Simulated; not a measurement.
**Simulated STM of Au(110)-(1x2)-Sn, hollow site**

What would an STM show on Au(110)-(1x2)-Sn, hollow site at several biases?

Main program and level: unnamed code; plane-wave DFT, PBE, built-in PAW, in the first sound run; inputs show where later runs differ.

## 1. The structure

The cell holds 11 atoms: 10 Au and 1 Sn. Cell: a = 8.160 Å, b = 2.885 Å, c = 24.044 Å, α = 90.0°, β = 90.0°, γ = 90.0°. Vacuum lies along c.

## 2. Relaxing the slab

The structure is relaxed first, because levels and dipoles at a surface follow the positions of the outer atoms.

The input, input.yaml:

```yaml
crystal:
  lattice:
    - [8.16, 0.0, 0.0]
    - [0.0, 2.8849956672, 0.0]
    - [0.0, 0.0, 24.0438045076]
  atoms:
    - { symbol: Au, position: [0.0, 0.0, 0.3535214237] }
    - { symbol: Au, position: [0.5, 0.0, 0.3535214237] }
    - { symbol: Au, position: [0.25, 0.5, 0.4135159987] }
    - { symbol: Au, position: [0.75, 0.5, 0.4135159987] }
    - { symbol: Au, position: [0.0, 0.0, 0.4735105737] }
    - { symbol: Au, position: [0.5, 0.0, 0.4735105737] }
    - { symbol: Au, position: [0.25, 0.5, 0.5335051488] }
    - { symbol: Au, position: [0.75, 0.5, 0.5335051488] }
    - { symbol: Au, position: [0.0, 0.0, 0.5934997238] }
    - { symbol: Au, position: [0.5, 0.0, 0.5934997238] }
    - { symbol: Sn, position: [0.25, 0.5, 0.6464785763] }
kpoints:
  mp_grid: { grid: [4, 10, 1] }
hamiltonian:
  xc: pbe
scf:
  occupations: { method: fermi_dirac, width: 0.1 }
  convergence: { dr2_threshold: 1.0e-08 }
efield:
  axis: 3
  dipole_correction: true
  ramp_position: 0.97
  ramp_width: 0.06
relax:
  f_tol: 0.015
  max_steps: 90
  constraints: [{ sites: [0, 1, 2, 3] }]
output:
  write_potential: true
  write_density: true
  volumetric_format: npy
```

The run is started by

```console
$ dft run input.yaml --threads 4 --pin off --max-ram 12288MiB --backend cpu --events-out ev --progress --plain --runs-dir out
```

Numbers of over 12 decimals in the logs are rounded to 6 here.

What it wrote:

```text
Engine: dft, aarch64-unknown-linux-gnu
Pseudopotentials: kind: paw
Pseudopotential: Au, paw, valence charge 19, recommended cutoff 420 eV (normal), Au.paw
Pseudopotential: Sn, paw, valence charge 14, recommended cutoff 420 eV (normal), Sn.paw
Functional definition: PBE
  parameter kappa = 0.804
  parameter beta = 0.066725
  exchange = pbe_x(kappa = kappa, mu = beta*pi^2/3)
  correlation = pbe_c(beta = beta)
Crystal: 11 atoms, lattice volume = 566.029 Å³
Basis set: ecut = 420 eV, 11083 PW (Γ), exchange–correlation on 120×40×324 points (8 copies of the dense FFT grid, shifted against one another)
Bands: 123, of which v1, the nominal top of the filled ones, is band 102 counted from 1 (101 counted from 0)
Symmetry: 4 space group operations
Space group: Pmm2 (ITA 25), of the structure as read, at distance tolerance 8.3e-5 Å
k-points: 18 of 40
Non-local potential: Au, projectors of the file, l = 0: 3, l = 1: 2, l = 2: 2, l = 3: 1
Non-local potential: Sn, projectors of the file, l = 0: 2, l = 1: 2, l = 2: 2, l = 3: 2
PAW form: soft (Blöchl's): semilocal exchange-correlation on the pseudo side does not see the compensation charge
PAW one-centre angular grid: Au, 590 points (default); XC on 64 Gauss nodes
PAW one-centre angular grid: Sn, 590 points (default); XC on 64 Gauss nodes
Initial density: superposition of atomic densities (neutral atoms: chi_scale 0, normalization atom), corrected by the library's trained network
Initial wavefunctions: pseudopotential atomic-orbital guess
Functional: x = pbe(κ = 0.804, μ = 0.219515), c = pbe(β = 0.066725)
SCF iter   1: F=—  HF=-137515.160795 eV  |F-HF|=—  |Δ(HF+E_count)|=         —  Δρ=2.29e-3  dr2=3.59e-1  ethr=1.77e-3  p=0.015 e·Å  D=4.70e-3 V/Å  ΔV_dip=-0.11 eV  dr2_dipole=1.23e-1  V_vac-E_F(+/−)=4.44/4.55 eV  ⟨swp⟩=7.8  Hψ=9682  notcnv=0  defer=109
efield: sawtooth ramp at fractional position 0.9700 (set: `efield.ramp_position`, or a place that a band, a saddle search or an elastic batch's reference lends), width 0.0600; the density the first Hamiltonian is built on has a dipole p = 0.015 e·Å; the dipole correction subtracts the counter field D = 4.70e-3 V/Å, which shifts the + side's vacuum level by -0.11 eV against the − side's; the planar-averaged density in the ramp window peaks in size at 8.2e-6 e/Å³
preconditioner: auto → LDOS  [metal: Δε(μ)=0.015 eV  Ē_g=10.057 eV  σ=0.100 eV  W_gap=0.04  n_scr=86 (ndim 8)  ℏωp=17.4 eV  f_vac=0.607  D(μ)=3.83/eV (n_scr^D=22)  β→1.0]
SCF iter   2: F=—  HF=-137515.172003 eV  |F-HF|=—  |Δ(HF+E_count)|=   1.12e-2  Δρ=2.14e-3  dr2=9.70e-2  ethr=1.76e-4  p=0.086 e·Å  D=2.74e-2 V/Å  ΔV_dip=-0.66 eV  dr2_dipole=1.07e-2  V_vac-E_F(+/−)=4.47/5.13 eV  ⟨swp⟩=2.3  Hψ=3841  notcnv=0  defer=156
SCF iter   3: F=—  HF=-137515.154611 eV  |F-HF|=—  |Δ(HF+E_count)|=   1.74e-2  Δρ=3.87e-4  dr2=1.10e-3  ethr=4.75e-5  p=0.071 e·Å  D=2.28e-2 V/Å  ΔV_dip=-0.55 eV  dr2_dipole=2.30e-5  V_vac-E_F(+/−)=4.44/4.99 eV  ⟨swp⟩=2.0  Hψ=3317  notcnv=0  defer=156
SCF iter   4: F=—  HF=-137515.154345 eV  |F-HF|=—  |Δ(HF+E_count)|=   2.66e-4  Δρ=1.29e-4  dr2=2.07e-4  ethr=5.40e-7  p=0.071 e·Å  D=2.26e-2 V/Å  ΔV_dip=-0.54 eV  dr2_dipole=1.56e-5  V_vac-E_F(+/−)=4.44/4.99 eV  ⟨swp⟩=3.0  Hψ=4231  notcnv=0  defer=156
SCF iter   5: F=—  HF=-137515.154371 eV  |F-HF|=—  |Δ(HF+E_count)|=   2.60e-5  Δρ=5.28e-5  dr2=2.35e-5  ethr=1.02e-7  p=0.071 e·Å  D=2.28e-2 V/Å  ΔV_dip=-0.55 eV  dr2_dipole=5.14e-7  V_vac-E_F(+/−)=4.44/4.99 eV  ⟨swp⟩=2.0  Hψ=3086  notcnv=0  defer=156
SCF iter   6: F=—  HF=-137515.154294 eV  |F-HF|=—  |Δ(HF+E_count)|=   7.74e-5  Δρ=1.40e-5  dr2=1.37e-6  ethr=1.15e-8  p=0.072 e·Å  D=2.29e-2 V/Å  ΔV_dip=-0.55 eV  dr2_dipole=3.44e-8  V_vac-E_F(+/−)=4.44/4.99 eV  ⟨swp⟩=2.1  Hψ=3165  notcnv=0  defer=156
SCF iter   7: F=—  HF=-137515.154404 eV  |F-HF|=—  |Δ(HF+E_count)|=   1.11e-4  Δρ=4.38e-6  dr2=1.03e-7  ethr=6.73e-10  p=0.072 e·Å  D=2.29e-2 V/Å  ΔV_dip=-0.55 eV  dr2_dipole=5.23e-12  V_vac-E_F(+/−)=4.44/4.99 eV  ⟨swp⟩=3.5  Hψ=4989  notcnv=0  defer=146
SCF iter   8: F=—  HF=-137515.154405 eV  |F-HF|=—  |Δ(HF+E_count)|=   3.28e-7  Δρ=1.40e-6  dr2=1.40e-8  ethr=4.90e-12  p=0.072 e·Å  D=2.29e-2 V/Å  ΔV_dip=-0.55 eV  dr2_dipole=4.59e-12  V_vac-E_F(+/−)=4.44/4.99 eV  ⟨swp⟩=10.9  Hψ=16024  notcnv=0
SCF iter   9: F=-137515.154405 eV  HF=-137515.154405 eV  |F-HF|=1.29e-8  |Δ(HF+E_count)|=   1.89e-8  Δρ=4.08e-7  dr2=9.71e-10  ethr=4.90e-12  p=0.072 e·Å  D=2.29e-2 V/Å  ΔV_dip=-0.55 eV  dr2_dipole=3.89e-11  V_vac-E_F(+/−)=4.44/4.99 eV  ⟨swp⟩=9.7  Hψ=14546  notcnv=0
SCF 1 converged in 9 iterations: F = -137515.154405 eV  dr2 = 9.71e-10
  greatest PAW one-centre occupation: 1.000 electrons in one spin orbital (limit 2), on the Au atom at site 7 (counted from 0), in its partial waves of l = 0
relax step   1: F+E_penalty+E_count = -137515.15440476 eV  Δ(F+E_penalty+E_count) = +0.000e0 eV  max|allowed force component| = 1.680e0 eV/Å  Δτ_max = 0.0000 Å  (9 SCF iters, accepted)
Initial density: handed on by an earlier stage of this run
Initial wavefunctions: those handed on with the density
iter 1 solved again at ethr=4.24e-5 eV; its pass at ethr=3.10e-3 eV (dr2=8.65e-2 eV) is discarded
SCF iter   1: F=—  HF=-137515.460914 eV  |F-HF|=—  |Δ(HF+E_count)|=         —  Δρ=3.68e-3  dr2=8.77e-2  ethr=4.24e-5  p=0.072 e·Å  D=2.29e-2 V/Å  ΔV_dip=-0.55 eV  dr2_dipole=1.12e-3  V_vac-E_F(+/−)=4.44/4.99 eV  ⟨swp⟩=2.0  Hψ=9106  notcnv=0  defer=157
efield: sawtooth ramp at fractional position 0.9700 (set: `efield.ramp_position`, or a place that a band, a saddle search or an elastic batch's reference lends), width 0.0600; the density the first Hamiltonian is built on has a dipole p = 0.072 e·Å; the dipole correction subtracts the counter field D = 2.29e-2 V/Å, which shifts the + side's vacuum level by -0.55 eV against the − side's; the planar-averaged density in the ramp window peaks in size at 6.0e-6 e/Å³
preconditioner: auto → LDOS  [metal: Δε(μ)=0.010 eV  Ē_g=9.953 eV  σ=0.100 eV  W_gap=0.03  n_scr=86 (ndim 8)  ℏωp=17.4 eV  f_vac=0.601  D(μ)=3.97/eV (n_scr^D=22)  β→1.0]
SCF iter   2: F=—  HF=-137515.462821 eV  |F-HF|=—  |Δ(HF+E_count)|=   1.91e-3  Δρ=2.49e-3  dr2=7.74e-2  ethr=4.24e-5  p=0.080 e·Å  D=2.55e-2 V/Å  ΔV_dip=-0.61 eV  dr2_dipole=3.15e-3  V_vac-E_F(+/−)=4.31/4.92 eV  ⟨swp⟩=2.0  Hψ=3611  notcnv=0  defer=157
SCF iter   3: F=—  HF=-137515.444722 eV  |F-HF|=—  |Δ(HF+E_count)|=   1.81e-2  Δρ=4.89e-4  dr2=1.94e-3  ethr=3.79e-5  p=0.078 e·Å  D=2.48e-2 V/Å  ΔV_dip=-0.60 eV  dr2_dipole=1.61e-4  V_vac-E_F(+/−)=4.35/4.94 eV  ⟨swp⟩=2.1  Hψ=3475  notcnv=0  defer=157
[...]
SCF iter   8: F=—  HF=-137515.585678 eV  |F-HF|=—  |Δ(HF+E_count)|=   4.63e-7  Δρ=1.91e-6  dr2=2.57e-8  ethr=9.07e-11  p=0.081 e·Å  D=2.57e-2 V/Å  ΔV_dip=-0.62 eV  dr2_dipole=3.60e-10  V_vac-E_F(+/−)=4.30/4.92 eV  ⟨swp⟩=2.9  Hψ=4292  notcnv=0  defer=158
SCF iter   9: F=-137515.585678 eV  HF=-137515.585678 eV  |F-HF|=1.41e-8  |Δ(HF+E_count)|=   2.67e-8  Δρ=6.20e-7  dr2=1.81e-9  ethr=4.90e-12  p=0.081 e·Å  D=2.57e-2 V/Å  ΔV_dip=-0.62 eV  dr2_dipole=4.72e-13  V_vac-E_F(+/−)=4.30/4.92 eV  ⟨swp⟩=9.8  Hψ=14753  notcnv=0
SCF 3 converged in 9 iterations: F = -137515.585678 eV  dr2 = 1.81e-9
relax step   3: F+E_penalty+E_count = -137515.58567816 eV  Δ(F+E_penalty+E_count) = -1.412e-1 eV  max|allowed force component| = 1.022e-1 eV/Å  Δτ_max = 0.1951 Å  (9 SCF iters, accepted)
[...]
relax step   4: F+E_penalty+E_count = -137515.60552668 eV  Δ(F+E_penalty+E_count) = -1.985e-2 eV  max|allowed force component| = 1.222e-1 eV/Å  Δτ_max = 0.1568 Å  (9 SCF iters, accepted)
[...]
relax step   5: F+E_penalty+E_count = -137515.60843693 eV  Δ(F+E_penalty+E_count) = -2.910e-3 eV  max|allowed force component| = 2.051e-2 eV/Å  Δτ_max = 0.0424 Å  (7 SCF iters, accepted)
SCF iter   1: F=—  HF=-137515.608631 eV  |F-HF|=—  |Δ(HF+E_count)|=         —  Δρ=1.93e-4  dr2=2.20e-4  ethr=9.20e-7  p=0.083 e·Å  D=2.66e-2 V/Å  ΔV_dip=-0.64 eV  dr2_dipole=2.34e-6  V_vac-E_F(+/−)=4.30/4.94 eV  ⟨swp⟩=3.0  Hψ=5001  notcnv=0  defer=163
efield: sawtooth ramp at fractional position 0.9700 (set: `efield.ramp_position`, or a place that a band, a saddle search or an elastic batch's reference lends), width 0.0600; the density the first Hamiltonian is built on has a dipole p = 0.083 e·Å; the dipole correction subtracts the counter field D = 2.66e-2 V/Å, which shifts the + side's vacuum level by -0.64 eV against the − side's; the planar-averaged density in the ramp window peaks in size at 3.2e-6 e/Å³
preconditioner: auto → LDOS  [metal: Δε(μ)=0.027 eV  Ē_g=9.770 eV  σ=0.100 eV  W_gap=0.07  n_scr=86 (ndim 8)  ℏωp=17.4 eV  f_vac=0.591  D(μ)=3.86/eV (n_scr^D=22)  β→1.0]
SCF iter   2: F=—  HF=-137515.608643 eV  |F-HF|=—  |Δ(HF+E_count)|=   1.17e-5  Δρ=1.47e-4  dr2=2.41e-4  ethr=1.08e-7  p=0.083 e·Å  D=2.65e-2 V/Å  ΔV_dip=-0.64 eV  dr2_dipole=4.02e-6  V_vac-E_F(+/−)=4.30/4.94 eV  ⟨swp⟩=2.6  Hψ=4376  notcnv=0  defer=161
SCF iter   3: F=—  HF=-137515.608598 eV  |F-HF|=—  |Δ(HF+E_count)|=   4.53e-5  Δρ=2.14e-5  dr2=2.93e-6  ethr=1.08e-7  p=0.083 e·Å  D=2.66e-2 V/Å  ΔV_dip=-0.64 eV  dr2_dipole=1.89e-9  V_vac-E_F(+/−)=4.30/4.94 eV  ⟨swp⟩=2.0  Hψ=3589  notcnv=0  defer=161
SCF iter   4: F=—  HF=-137515.608588 eV  |F-HF|=—  |Δ(HF+E_count)|=   9.63e-6  Δρ=8.05e-6  dr2=7.73e-7  ethr=1.44e-9  p=0.083 e·Å  D=2.66e-2 V/Å  ΔV_dip=-0.64 eV  dr2_dipole=5.76e-8  V_vac-E_F(+/−)=4.30/4.94 eV  ⟨swp⟩=3.0  Hψ=4521  notcnv=0  defer=161
SCF iter   5: F=—  HF=-137515.608588 eV  |F-HF|=—  |Δ(HF+E_count)|=   9.37e-8  Δρ=2.05e-6  dr2=3.97e-8  ethr=3.79e-10  p=0.083 e·Å  D=2.66e-2 V/Å  ΔV_dip=-0.64 eV  dr2_dipole=2.76e-9  V_vac-E_F(+/−)=4.30/4.94 eV  ⟨swp⟩=2.0  Hψ=3175  notcnv=0  defer=161
SCF iter   6: F=-137515.608588 eV  HF=-137515.608588 eV  |F-HF|=1.05e-8  |Δ(HF+E_count)|=   6.05e-9  Δρ=6.71e-7  dr2=3.64e-9  ethr=4.90e-12  p=0.083 e·Å  D=2.66e-2 V/Å  ΔV_dip=-0.64 eV  dr2_dipole=2.64e-10  V_vac-E_F(+/−)=4.30/4.94 eV  ⟨swp⟩=10.0  Hψ=15175  notcnv=0
SCF 6 converged in 6 iterations: F = -137515.608588 eV  dr2 = 3.64e-9
relax step   6: F+E_penalty+E_count = -137515.60858810 eV  Δ(F+E_penalty+E_count) = -1.512e-4 eV  max|allowed force component| = 2.746e-3 eV/Å  Δτ_max = 0.0067 Å  (6 SCF iters, accepted)
NSCF: frozen V_eff on 18 k-points
the band table was solved once a step of the walk had ended and its energy, with any forces and stress, was formed, with the checks that follow a solve (11889 applications of the Hamiltonian). They found nothing against the state; the energy, forces and stress were not computed again (output.eigenvalues in the input reference)
WARN: The output density's exchange-correlation potential varies sharply where the density is thin. Do not read a vacuum level from v_tot or v_xc, or from such a field of the output density. On a cell that repeats whose density bears no net charge and no dipole along the vacuum's axis use v_es (v_loc + v_h of the components); under efield.dipole_correction with no amplitude use v_es + v_field, which holds any externa [...]
SCF converged after 6 iterations
Free energy (F): -137515.608588 eV
Harris-Foulkes:  -137515.608588 eV  (|F-HF|=1.05e-8)
Internal energy: -137515.483405 eV  (E = F + TS)
E sigma→0 (E₀):  -137515.545996 eV
Entropy (-TS):   -0.125183 eV (-11.380 meV/atom)
Fermi energy:    3.649991 eV
Dipole field:    D = 0.026626 V/Å  (p = 0.083287 e·Å, saw-weighted, corrected)
Work function:   Φ+ = 4.2959 eV   Φ− = 4.9361 eV
Levels:          The Fermi level and band energies are counted from a zero that moves with the ramp; work functions are not
--- Per-component energies (eV) ---
  E_band       = -5407.233179
  E_kinetic    = 6228.004797
  E_local      = -294593.565426  (includes V_loc(G=0)·N_el)
  E_nonlocal   = 711.096195
  E_hartree    = 144529.421006
  E_xc         = -2656.097429
  E_vxc        = -2838.839633  (∫ρ·V_xc dr)
  E_paw        = -101204.698163  (= ΣΔE_a)
  E_vpaw       = -3973.851421  (= ΣTr[D̂ρ^β])
  E_aug_tail   = 0.014378  (compensation charges beyond the density's cutoff)
  E_efield     = 0.001109  (sawtooth field / dipole correction)
  E_vefield    = 1.072058  (∫n·V_field dr)
  E_ewald      = 109470.340127
  E_smearing   = -0.125183  (= −TS)
  E_closure    = -0.000000  (closes the sum)
  Σ components = -137515.608588   (vs F -137515.608588, Δ=0.00e0)
--- Forces (eV/Å), atoms counted from 1 ---
  atom   1  Au     0.01517543     0.00000000     0.22265151
  atom   2  Au    -0.01517543     0.00000000     0.22265151
  atom   3  Au     0.00000000     0.00000000    -0.15372181
  atom   4  Au     0.00000000     0.00000000    -0.28963164
  atom   5  Au    -0.00004251     0.00000000    -0.00079414
  atom   6  Au     0.00004251     0.00000000    -0.00079414
  atom   7  Au     0.00000000     0.00000000    -0.00161324
  atom   8  Au     0.00000000     0.00000000    -0.00198054
  atom   9  Au     0.00002636     0.00000000     0.00024999
  atom  10  Au    -0.00002636     0.00000000     0.00024999
  atom  11  Sn     0.00000000     0.00000000     0.00274575
  max |Σ_I F_I| component: 1.32e-5 eV/Å
--- Band table (eV; the first three rows and the last of 18) ---
  k-point 0: bands = [... 98 lower, 1.8202, 1.8854, 1.9868, 2.0162, 2.1257, 2.3575, 3.1643, 3.8520, ... 17 higher]
  k-point 1: bands = [... 98 lower, 1.7090, 1.8538, 2.0791, 2.1596, 2.5960, 2.9675, 3.8412, 4.1523, ... 17 higher]
  k-point 2: bands = [... 98 lower, 1.9585, 2.1171, 2.4712, 2.5394, 3.3258, 3.8052, 4.6275, 5.1557, ... 17 higher]
  k-point 17: bands = [... 98 lower, 3.9785, 4.0105, 4.0821, 4.7122, 4.9970, 5.0649, 5.4291, 6.3255, ... 17 higher]
--- Relaxed structure (6 steps of the walk, 6 accepted, 0 SCFs on fresh bases) ---
  F+E_penalty+E_count = -137515.60858810 eV   max|allowed force component| = 2.746e-3 eV/Å
  atoms:
    - { symbol: Au, position: [0.0, 0.0, 0.3535214237] }
    - { symbol: Au, position: [0.5, 0.0, 0.3535214237] }
    - { symbol: Au, position: [0.25, 0.5, 0.4135159987] }
    - { symbol: Au, position: [0.750000, 0.5, 0.4135159987] }
    - { symbol: Au, position: [-0.00834011, 0.0, 0.478690] }
    - { symbol: Au, position: [0.508340, 0.0, 0.478690] }
    - { symbol: Au, position: [0.25, 0.5, 0.536423] }
    - { symbol: Au, position: [0.750000, 0.5, 0.547953] }
    - { symbol: Au, position: [0.00166824, 0.0, 0.606025] }
    - { symbol: Au, position: [0.498332, 0.0, 0.606025] }
    - { symbol: Sn, position: [0.25, 0.5, 0.668508] }
```

It took 3.5 min on 4 threads of Arm Neoverse V1, shared host; peak memory 2 GiB; 14 min of CPU time.

The steps of the relaxation:

```csv
step,energy less that of the first step (eV),largest force component (eV/Å)
1,0.0000,1.6796
2,-0.2901,0.3407
3,-0.4313,0.1022
4,-0.4511,0.1222
5,-0.4540,0.0205
6,-0.4542,0.0027
```

Forces are held to the 4 operations that the run works with; a distortion that breaks them can't arise in this run.

The atoms that moved most (Å):

```
atom      dx     dy     dz  length
Sn11   0.000  0.000  0.530   0.530
 Au8   0.000  0.000  0.347   0.347
 Au9   0.014  0.000  0.301   0.301
Au10  -0.014  0.000  0.301   0.301
 Au6   0.068  0.000  0.125   0.142
 Au5  -0.068  0.000  0.125   0.142
 Au7   0.000  0.000  0.070   0.070
```

Numbers from this step:

| Item | Value |
| --- | --- |
| energy at zero smearing | -137515.5460 eV |
| work function, upper face | 4.296 eV |
| work function, lower face | 4.936 eV |
| dipole along the normal | 0.08329 e·Å |
| step between the vacuum levels | -0.6402 eV |

The relaxation took 6 steps and lowered the energy by 0.45 eV; the largest force on the free atoms ends at 0.0027 eV/Å.

The work function of the upper face is 4.30 eV.

(Continued in part 2 of 3.)

[Logs are printed without paths, hosts, clocks, repeated set-up lines and the standing remarks that a program may print on its own settings, such as how far it seeks lower states.]

[Hosts, paths, dates, database ids (printed as entryN), source tags and the programs' standing remarks are cut or masked in the printed files.]
